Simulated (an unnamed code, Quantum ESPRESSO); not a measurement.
# 1T-MgBr2, layer by layer, part 4 of 7

Wanted: polarisability and band edges of 1T-MgBr2, layer by layer.

Quantum ESPRESSO 7.5; plane-wave DFT, LDA, GBRV ultrasoft pseudopotentials; geometry by the unnamed code with PAW datasets.

So far. Step 6 (Potential by pp.x, 1 layer): The slope in the vacuum is 0.100 eV/Å for an applied 0.10 V/Å, as it should be. Step 7 (Bands along a path, 1 layer: no field): Along this path the valence top lies at Γ and the conduction bottom at Γ.

### Step 9. Relaxation with the unnamed code, 2 layers

Level of this step: plane-wave DFT, PBE-D3(BJ), unnamed-code PAW (unnamed code).

System of this step: 1T-MgBr2, 2 layers, AA stacking. The cell holds 6 atoms: 4 Br and 2 Mg. Cell: a = 3.880 Å, b = 3.880 Å, c = 25.252 Å, α = 90.0°, β = 90.0°, γ = 120.0°. It derives from MgBr2. Vacuum lies along c.

The input, input.yaml:

```yaml
crystal:
  lattice:
    - [3.88, 0.0, 0.0]
    - [-1.94, 3.3601785667, 0.0]
    - [0.0, 0.0, 25.252424726]
  atoms:
    - { symbol: Br, position: [0.6666666667, 0.3333333333, 0.33660134] }
    - { symbol: Mg, position: [0.0, 0.0, 0.3856305399] }
    - { symbol: Br, position: [0.3333333333, 0.6666666667, 0.4346597399] }
    - { symbol: Br, position: [0.6666666667, 0.3333333333, 0.5653402601] }
    - { symbol: Mg, position: [0.0, 0.0, 0.6143694601] }
    - { symbol: Br, position: [0.3333333333, 0.6666666667, 0.66339866] }
kpoints:
  mp_grid: { grid: [6, 6, 1] }
hamiltonian:
  xc: pbe
  dispersion: d3bj
scf:
  occupations: { method: fermi_dirac, width: 0.05 }
  convergence: { dr2_threshold: 1.0e-08 }
efield:
  axis: 3
  dipole_correction: true
  ramp_position: 0.97
  ramp_width: 0.04
relax:
  f_tol: 0.01
  cell: { fix: [c, alpha, beta] }
output:
  write_potential: true
  write_density: true
  volumetric_format: npy
```

The run is started by

```sh
dft run input.yaml --threads 4 --pin off --max-ram 8192MiB --backend cpu --events-out ev --progress --plain --runs-dir out
```

Numbers of over 12 decimals in the logs are rounded to 6 here.

What it wrote:

```text
[...]
Crystal: 6 atoms, lattice volume = 329.228 Å³
Basis set: ecut = 420 eV, 6529 PW (Γ), exchange–correlation on 54×54×360 points (8 copies of the dense FFT grid, shifted against one another)
Bands: 30, of which v1, the nominal top of the filled ones, is band 24 counted from 1 (23 counted from 0)
Symmetry: 6 space group operations
k-points: 7 of 36 (time reversal used)
[...]
SCF iter   1: F=—  HF=-14989.805053 eV  |F-HF|=—  |Δ(HF+E_count)|=         —  Δρ=4.01e-4  dr2=8.05e-4  ethr=1.77e-3  p=-0.000 e·Å  D=-1.05e-5 V/Å  ΔV_dip=0.00 eV  dr2_dipole=5.93e-8  V_vac-E_F(+/−)=4.65/4.65 eV  ⟨swp⟩=13.4  Hψ=1423  notcnv=0
[...]
SCF iter   9: F=-14989.807862 eV  HF=-14989.807862 eV  |F-HF|=3.17e-10  |Δ(HF+E_count)|=   4.97e-9  Δρ=1.98e-7  dr2=4.51e-10  ethr=2.08e-11  p=-0.000 e·Å  D=-2.45e-7 V/Å  ΔV_dip=0.00 eV  dr2_dipole=4.99e-12  V_vac-E_F(+/−)=4.59/4.59 eV  ⟨swp⟩=9.9  Hψ=1401  notcnv=0
SCF 1 converged in 9 iterations: F = -14989.807862 eV  dr2 = 4.51e-10
[...]
relax step   1: F+E_penalty+E_count = -14989.80786173 eV  Δ(F+E_penalty+E_count) = +0.000e0 eV  max|allowed force component| = 1.807e0 eV/Å  Δτ_max = 0.0000 Å  P = +3.135 GPa  Ω = 329.228 Å³  fix = [c, alpha, beta]  reactions: c +4.290 GPa  (9 SCF iters, accepted)
Crystal: 6 atoms, lattice volume = 330.557 Å³
Basis set: ecut = 420 eV, 6565 PW (Γ), exchange–correlation on 54×54×360 points (8 copies of the dense FFT grid, shifted against one another)
[...]
SCF iter   8: F=-14990.600665 eV  HF=-14990.600665 eV  |F-HF|=3.53e-10  |Δ(HF+E_count)|=   1.59e-8  Δρ=2.89e-7  dr2=2.08e-10  ethr=2.08e-11  p=0.000 e·Å  D=3.92e-7 V/Å  ΔV_dip=-0.00 eV  dr2_dipole=1.81e-14  V_vac-E_F(+/−)=4.89/4.89 eV  ⟨swp⟩=9.0  Hψ=1309  notcnv=0
SCF 2 converged in 8 iterations: F = -14990.600665 eV  dr2 = 2.08e-10
[...]
relax step   2: F+E_penalty+E_count = -14990.60066468 eV  Δ(F+E_penalty+E_count) = -7.928e-1 eV  max|allowed force component| = 3.520e-1 eV/Å  Δτ_max = 0.1949 Å  P = +0.394 GPa  Ω = 330.557 Å³  energy of the carried Pulay correction = -4.374e-5 eV  fix = [c, alpha, beta]  reactions: c +1.218 GPa  (8 SCF iters, accepted)
Crystal: 6 atoms, lattice volume = 327.233 Å³
Basis set: ecut = 420 eV, 6469 PW (Γ), exchange–correlation on 54×54×360 points (8 copies of the dense FFT grid, shifted against one another)
[...]
SCF iter   7: F=-14990.668901 eV  HF=-14990.668901 eV  |F-HF|=7.02e-9  |Δ(HF+E_count)|=   1.36e-7  Δρ=1.48e-6  dr2=6.20e-9  ethr=2.08e-11  p=-0.000 e·Å  D=-1.71e-7 V/Å  ΔV_dip=0.00 eV  dr2_dipole=4.43e-15  V_vac-E_F(+/−)=4.99/4.99 eV  ⟨swp⟩=8.1  Hψ=1588  notcnv=0
SCF 3 converged in 7 iterations: F = -14990.668901 eV  dr2 = 6.20e-9
relax step   3: F+E_penalty+E_count = -14990.66890058 eV  Δ(F+E_penalty+E_count) = -6.824e-2 eV  max|allowed force component| = 8.079e-2 eV/Å  Δτ_max = 0.1941 Å  P = -0.059 GPa  Ω = 327.233 Å³  energy of the carried Pulay correction = +6.605e-5 eV  fix = [c, alpha, beta]  reactions: c +0.361 GPa  (7 SCF iters, accepted)
[...]
relax step   4: F+E_penalty+E_count = -14990.68425562 eV  Δ(F+E_penalty+E_count) = -1.536e-2 eV  max|allowed force component| = 4.488e-2 eV/Å  Δτ_max = 0.1102 Å  P = -0.147 GPa  Ω = 322.241 Å³  energy of the carried Pulay correction = +2.330e-4 eV  fix = [c, alpha, beta]  reactions: c -0.058 GPa  (7 SCF iters, accepted)
[...]
relax step   5: F+E_penalty+E_count = -14990.68629056 eV  Δ(F+E_penalty+E_count) = -2.035e-3 eV  max|allowed force component| = 5.129e-2 eV/Å  Δτ_max = 0.0449 Å  P = +0.095 GPa  Ω = 319.196 Å³  energy of the carried Pulay correction = +3.361e-4 eV  fix = [c, alpha, beta]  reactions: c +0.132 GPa  (7 SCF iters, accepted)
[...]
relax step   6: F+E_penalty+E_count = -14990.68702508 eV  Δ(F+E_penalty+E_count) = -7.345e-4 eV  max|allowed force component| = 1.463e-3 eV/Å  Δτ_max = 0.0085 Å  P = -0.001 GPa  Ω = 319.460 Å³  energy of the carried Pulay correction = +3.272e-4 eV  fix = [c, alpha, beta]  reactions: c -0.002 GPa  (6 SCF iters, accepted)
[...]
SCF iter   3: F=-14990.686684 eV  HF=-14990.686684 eV  |F-HF|=2.10e-8  |Δ(HF+E_count)|=   6.71e-8  Δρ=3.02e-6  dr2=4.32e-9  ethr=2.08e-11  p=0.000 e·Å  D=5.31e-7 V/Å  ΔV_dip=-0.00 eV  dr2_dipole=4.56e-13  V_vac-E_F(+/−)=4.94/4.94 eV  ⟨swp⟩=15.0  Hψ=1663  notcnv=0
SCF 7 converged in 3 iterations: F = -14990.686684 eV  dr2 = 4.32e-9
relax step   7: F+E_penalty+E_count = -14990.68668448 eV  Δ(F+E_penalty+E_count) = +3.406e-4 eV  max|allowed force component| = 1.508e-3 eV/Å  Δτ_max = 0.0000 Å  P = -0.000 GPa  Ω = 319.460 Å³  fix = [c, alpha, beta]  reactions: c -0.002 GPa  stress off target by 9.29e-5 GPa on what of the cell is left free  SCF on the basis re-selected at this cell (its energy is not comparable with the rows above)  (3 SCF iters)
basis re-selected at this cell: Δ(F+E_penalty+E_count) = +3.406e-4 eV, ΔP = +0.000 GPa vs the last step (what re-selecting the basis moved, of the pressure what is left beyond the Pulay correction that the steps carried, after the strain that the cell walked since its last selection, with what the two solves' SCF thresholds leave and, on support functions, any second-order correction that the steps lacked; it is no m [...]
SCF converged after 3 iterations
Free energy (F): -14990.686684 eV
[...]
Internal energy: -14990.686684 eV  (E = F + TS)
E sigma→0 (E₀):  -14990.686684 eV
Fermi energy:    -0.000276 eV
Dipole field:    D = -0.000000 V/Å  (p = -0.000000 e·Å, saw-weighted, corrected)
Work function:   Φ+ = 4.9431 eV   Φ− = 4.9431 eV
[...]
--- Forces (eV/Å), atoms counted from 1 ---
  atom   1  Br    -0.00000000    -0.00000000    -0.00040498
  atom   2  Mg    -0.00000000     0.00000000    -0.00108664
  atom   3  Br     0.00000000     0.00000000     0.00150783
  atom   4  Br     0.00000000    -0.00000000    -0.00150603
  atom   5  Mg     0.00000000     0.00000000     0.00108414
  atom   6  Br     0.00000000     0.00000000     0.00040624
  max |Σ_I F_I| component: 5.66e-7 eV/Å
--- Stress (GPa, compression-positive) ---
        0.000093       0.000000       0.000000
        0.000000       0.000093       0.000000
        0.000000       0.000000      -0.001519
  P = ⅓ Tr σ = -0.0004 GPa (-0.004 kbar)
--- Band table (eV; the first three rows and the last of 7) ---
  k-point 0: bands = [... 20 lower, -2.4205, -2.4205, -2.3823, -2.3823, 2.3020, 2.8531, 3.6944, 3.7314, ... 2 higher]
  k-point 1: bands = [... 20 lower, -2.8820, -2.5256, -2.5239, -2.4643, 3.2417, 3.5551, 4.4794, 4.5493, ... 2 higher]
  k-point 2: bands = [... 20 lower, -2.9157, -2.7622, -2.7410, -2.6747, 3.3914, 3.5956, 4.2604, 4.5583, ... 2 higher]
  k-point 6: bands = [... 20 lower, -3.2100, -3.2100, -2.9207, -2.9207, 3.7749, 4.1840, 5.4215, 5.4215, ... 2 higher]
--- Relaxed structure (6 steps of the walk, 6 accepted, 1 SCFs on fresh bases) ---
[...]
cell:  # Å, volume = 319.4596 Å³
    - [3.822004, 0.0, 0]
    - [-1.911002, 3.309953, 0]
    - [0, 0, 25.252424726]
  atoms:
    - { symbol: Br, position: [0.666667, 0.333333, 0.315265] }
    - { symbol: Mg, position: [0, 0, 0.375316] }
    - { symbol: Br, position: [0.333333, 0.666667, 0.435183] }
    - { symbol: Br, position: [0.666667, 0.333333, 0.564817] }
    - { symbol: Mg, position: [0, 0, 0.624684] }
    - { symbol: Br, position: [0.333333, 0.666667, 0.684735] }
```

The job ended after 11 s (4 threads of Arm Neoverse V1, shared host; peak memory 0.56 GiB; 40 s of CPU time).

Step by step:

| step | energy less that of the first step (eV) | largest force component (eV/Å) | pressure (GPa) | volume (Å³) |
| --- | --- | --- | --- | --- |
| 1 | 0.0000 | 1.8070 | 3.14 | 329.23 |
| 2 | -0.7928 | 0.3520 | 0.39 | 330.56 |
| 3 | -0.8610 | 0.0808 | -0.06 | 327.23 |
| 4 | -0.8764 | 0.0449 | -0.15 | 322.24 |
| 5 | -0.8784 | 0.0513 | 0.10 | 319.20 |
| 6 | -0.8792 | 0.0015 | 0.00 | 319.46 |
| 7* | -0.8788 | 0.0015 | 0.00 | 319.46 |

Relaxation steps marked * repeat the geometry before them on a plane-wave basis chosen anew for their cell, so energy and pressure can jump there.

| cell as run | before | after | change |
| --- | --- | --- | --- |
| a (Å) | 3.880 | 3.822 | -1.5 % |
| b (Å) | 3.880 | 3.822 | -1.5 % |

The atoms that moved most (Å, along periodic axes as changes of fractional coordinates times the final cell, across vacuum about the mean position):

| atom | dx | dy | dz | length |
| --- | --- | --- | --- | --- |
| Br6 | 0.000 | 0.000 | 0.539 | 0.539 |
| Br1 | 0.000 | 0.000 | -0.539 | 0.539 |
| Mg5 | 0.000 | 0.000 | 0.260 | 0.260 |
| Mg2 | 0.000 | 0.000 | -0.260 | 0.260 |
| Br4 | 0.000 | 0.000 | -0.013 | 0.013 |
| Br3 | 0.000 | 0.000 | 0.013 | 0.013 |

The relaxed structure:

```cif
data_structure
_symmetry_space_group_name_H-M 'P 1'
_symmetry_Int_Tables_number 1
_cell_length_a 3.8220
_cell_length_b 3.8220
_cell_length_c 25.2524
_cell_angle_alpha 90.000
_cell_angle_beta 90.000
_cell_angle_gamma 120.000
_cell_volume 319.46
loop_
_atom_site_label
_atom_site_type_symbol
_atom_site_fract_x
_atom_site_fract_y
_atom_site_fract_z
_atom_site_occupancy
Br1 Br 0.66667 0.33333 0.31526 1
Mg2 Mg 0.00000 0.00000 0.37532 1
Br3 Br 0.33333 0.66667 0.43518 1
Br4 Br 0.66667 0.33333 0.56482 1
Mg5 Mg 0.00000 0.00000 0.62468 1
Br6 Br 0.33333 0.66667 0.68474 1
```

Numbers from this step:

```
free energy                                                      : -14990.6867 eV
Fermi energy                                                     : -2.76e-4 eV
gap by band count                                                : 4.684 eV
dipole along the normal                                          : -3.31e-7 e·Å
vacuum level at the upper face over a Fermi level inside the gap : 4.943 eV
vacuum level at the lower face over a Fermi level inside the gap : 4.943 eV
```

### Step 10. Self-consistent run, 2 layers: no field

Level of this step: plane-wave DFT, LDA, GBRV ultrasoft pseudopotentials (Quantum ESPRESSO 7.5).

The input, n2.f0.in:

```
&control
  prefix = 'n2.f0'
  outdir = './out'
  pseudo_dir = './pseudo'
  calculation = 'scf'
  tprnfor = .true.
  tefield = .true.
  dipfield = .true.
/
&system
  ibrav = 0
  nat = 6
  ntyp = 2
  ecutwfc = 40
  ecutrho = 200
  occupations = 'smearing'
  smearing = 'fd'
  degauss = 0.004
  edir = 3
  emaxpos = 0.97
  eopreg = 0.04
  eamp = 0.0
  nbnd = 28
/
&electrons
  conv_thr = 1e-09
  mixing_beta = 0.4
  electron_maxstep = 120
  mixing_mode = 'plain'
/
ATOMIC_SPECIES
  Br  79.9040  br_lda_v1.4.uspp.F.UPF
  Mg  24.3050  mg_lda_v1.4.uspp.F.UPF
CELL_PARAMETERS angstrom
  3.82200404649682 0.00000000000000 0.00000000000000
  -1.91100202324841 3.30995259763317 0.00000000000000
  0.00000000000000 0.00000000000000 25.25242472600000
ATOMIC_POSITIONS crystal
  Br  0.666666666667 0.333333333333 0.315264805390
  Mg  -0.000000000000 -0.000000000000 0.375316150438
  Br  0.333333333333 0.666666666667 0.435183316010
  Br  0.666666666667 0.333333333333 0.564816682661
  Mg  0.000000000000 0.000000000000 0.624683849666
  Br  0.333333333333 0.666666666667 0.684735195836
K_POINTS automatic
  6 6 1 0 0 0
```

The run is started by

```sh
OMP_NUM_THREADS=1 mpirun -n 4 pw.x -nk 2 -in n2.f0.in > n2.f0.out
```

What it wrote:

```text
[banner, memory and clock lines left out]
Program PWSCF v.7.5 starts
[...]
number of electrons       =        48.00
     number of Kohn-Sham states=           28
     kinetic-energy cutoff     =      40.0000  Ry
     charge density cutoff     =     200.0000  Ry
[...]
number of k points=    20  Fermi-Dirac smearing, width (Ry)=  0.0040
[...]
Dense  grid:   102983 G-vectors     FFT dimensions: (  36,  36, 216)
[...]
negative rho (up, down):  6.022E-04 0.000E+00
[...]
Starting wfcs are   26 randomized atomic wfcs +    2 random wfcs
[...]
negative rho (up, down):  3.666E-04 0.000E+00
[...]
estimated scf accuracy    <       0.15249562 Ry
[...]
negative rho (up, down):  2.336E-04 0.000E+00
[...]
estimated scf accuracy    <       0.02338655 Ry
[...]
negative rho (up, down):  1.580E-04 0.000E+00
[...]
estimated scf accuracy    <       0.00249573 Ry
[...]
negative rho (up, down):  1.182E-04 0.000E+00
[...]
estimated scf accuracy    <       0.00042256 Ry
[...]
negative rho (up, down):  9.357E-05 0.000E+00
[...]
estimated scf accuracy    <       0.00001123 Ry
[...]
negative rho (up, down):  8.049E-05 0.000E+00
[...]
estimated scf accuracy    <       0.00000117 Ry
[...]
negative rho (up, down):  7.366E-05 0.000E+00
[...]
estimated scf accuracy    <       0.00000011 Ry
[...]
negative rho (up, down):  7.005E-05 0.000E+00
[...]
Total length         45.8114 bohr
[...]
estimated scf accuracy    <       0.00000004 Ry
[...]
negative rho (up, down):  6.550E-05 0.000E+00
[...]
Computed dipole along edir(3) :
        Dipole                0.0000 Ry au,          0.0001 Debye
        Dipole field          0.0000 Ry au,
        Potential amp.       -0.0000 Ry
        Total length         45.8114 bohr
[...]
the Fermi energy is     0.3778 ev
!    total energy              =    -437.01861759 Ry
     estimated scf accuracy    <          8.1E-10 Ry
     smearing contrib. (-TS)   =      -0.00000000 Ry
     internal energy E=F+TS    =    -437.01861759 Ry
[...]
one-electron contribution =   -1717.53421023 Ry
     hartree contribution      =     857.62988442 Ry
     xc contribution           =    -136.35281531 Ry
     ewald contribution        =     559.23852353 Ry
     electric field correction =       0.00000000 Ry
     convergence has been achieved in   9 iterations
     negative rho (up, down):  6.550E-05 0.000E+00
[...]
Total force =     0.018592     Total SCF correction =     0.000053
[...]
```

Read from the output:

- free energy: -5945.9412 eV
- Fermi energy: 0.3778 eV
- dipole along the normal: 2.08e-5 e·Å
- valence top, on the run's zero: -2.645 eV
- conduction bottom, on the run's zero: 1.738 eV
- gap by band count: 4.383 eV

### Step 11. Electrostatic potential, 2 layers

The input, n2.f0.pot.in:

```
&inputpp
  prefix = 'n2.f0'
  outdir = './out'
  filplot = 'n2.f0.pot.dat'
  plot_num = 11
/
```

The run is started by

```sh
OMP_NUM_THREADS=1 mpirun -n 4 pp.x -in n2.f0.pot.in > n2.f0.pot.out
```

Numbers from this step:

| Property | Result |
| --- | --- |
| slope of the potential above | -1.33e-4 eV/Å |
| upper vacuum line continued to the top atoms, over the valence top | 7.527 eV |
| slope of the potential below | -9.36e-6 eV/Å |
| lower vacuum line continued to the bottom atoms, over the valence top | 7.527 eV |
| vacuum level at the upper face over the valence top of the mesh | 7.527 eV |
| vacuum level at the lower face over the valence top of the mesh | 7.527 eV |

### Step 12. SCF with pw.x, 2 layers: field 0.1 V/Å

n2.f1.in is the input of step 10 with these lines changed:

```diff
@@ -1,3 +1,3 @@
 &control
-  prefix = 'n2.f0'
+  prefix = 'n2.f1'
   outdir = './out'
@@ -21,3 +21,3 @@
   eopreg = 0.04
-  eamp = 0.0
+  eamp = 0.00194469
   nbnd = 28
@@ -29,2 +29,3 @@
   mixing_mode = 'plain'
+  startingpot = 'file'
 /
```

The run is started by

```sh
cp -r out/n2.f0.save out/n2.f1.save
OMP_NUM_THREADS=1 mpirun -n 4 pw.x -nk 2 -in n2.f1.in > n2.f1.out
```

What it wrote:

```text
[banner, memory and clock lines left out]
Program PWSCF v.7.5 starts
[...]
number of electrons       =        48.00
     number of Kohn-Sham states=           28
     kinetic-energy cutoff     =      40.0000  Ry
     charge density cutoff     =     200.0000  Ry
[...]
number of k points=    20  Fermi-Dirac smearing, width (Ry)=  0.0040
[...]
Dense  grid:   102983 G-vectors     FFT dimensions: (  36,  36, 216)
[...]
The initial density is read from file :
[...]
negative rho (up, down):  6.550E-05 0.000E+00
[...]
Starting wfcs are   26 randomized atomic wfcs +    2 random wfcs
[...]
negative rho (up, down):  6.540E-05 0.000E+00
[...]
estimated scf accuracy    <       0.00310607 Ry
[...]
negative rho (up, down):  6.541E-05 0.000E+00
[...]
estimated scf accuracy    <       0.00167518 Ry
[...]
negative rho (up, down):  6.542E-05 0.000E+00
[...]
estimated scf accuracy    <       0.00000321 Ry
[...]
negative rho (up, down):  6.543E-05 0.000E+00
[...]
estimated scf accuracy    <       0.00000108 Ry
[...]
negative rho (up, down):  6.544E-05 0.000E+00
[...]
estimated scf accuracy    <       0.00000003 Ry
[...]
negative rho (up, down):  6.545E-05 0.000E+00
[...]
estimated scf accuracy    <       0.00000002 Ry
[...]
negative rho (up, down):  6.546E-05 0.000E+00
[...]
Computed dipole along edir(3) :
        Dipole                0.1161 Ry au,          0.2950 Debye
        Dipole field          0.0007 Ry au,
        E field amplitude [Ha a.u.]:  1.9447E-03
        Potential amp.        0.1162 Ry
        Total length         45.8114 bohr
[...]
the Fermi energy is     0.3944 ev
!    total energy              =    -437.01884343 Ry
     estimated scf accuracy    <          8.1E-10 Ry
     smearing contrib. (-TS)   =      -0.00000000 Ry
     internal energy E=F+TS    =    -437.01884343 Ry
[...]
one-electron contribution =   -1717.53291124 Ry
     hartree contribution      =     857.62865326 Ry
     xc contribution           =    -136.35273608 Ry
     ewald contribution        =     559.23852353 Ry
     electric field correction =      -0.00037290 Ry
     convergence has been achieved in   7 iterations
     negative rho (up, down):  6.546E-05 0.000E+00
[...]
Total force =     0.018830     Total SCF correction =     0.000055
[...]
```

Numbers from this step:

```
free energy                          : -5945.9443 eV
Fermi energy                         : 0.3944 eV
dipole along the normal              : 0.06142 e·Å
valence top, on the run's zero       : -2.546 eV
conduction bottom, on the run's zero : 1.736 eV
gap by band count                    : 4.282 eV
```

### Step 13. Electrostatic potential, 2 layers

The input, n2.f1.pot.in:

```
&inputpp
  prefix = 'n2.f1'
  outdir = './out'
  filplot = 'n2.f1.pot.dat'
  plot_num = 11
/
```

The run is started by

```sh
OMP_NUM_THREADS=1 mpirun -n 4 pp.x -in n2.f1.pot.in > n2.f1.pot.out
```

This step gave:

```
slope of the potential above                                          : 0.09987 eV/Å
upper vacuum line continued to the top atoms, over the valence top    : 7.472 eV
slope of the potential below                                          : 0.09999 eV/Å
lower vacuum line continued to the bottom atoms, over the valence top : 7.417 eV
```

The slope in the vacuum is 0.100 eV/Å for an applied 0.10 V/Å, as it should be.

(Part 4 of 7 ends here.)

[Logs are printed without paths, hosts, clocks, repeated set-up lines and the standing remarks that a program may print on its own settings, such as how far it seeks lower states.]

[Hosts, paths, dates, database ids (printed as entryN), source tags and the programs' standing remarks are cut or masked in the printed files.]

[Maps of the electrostatic potential energy from the unnamed code leave out the sawtooth potential of an applied field or a dipole correction, so their vacuum need not be flat; planar profiles and work functions include it.]
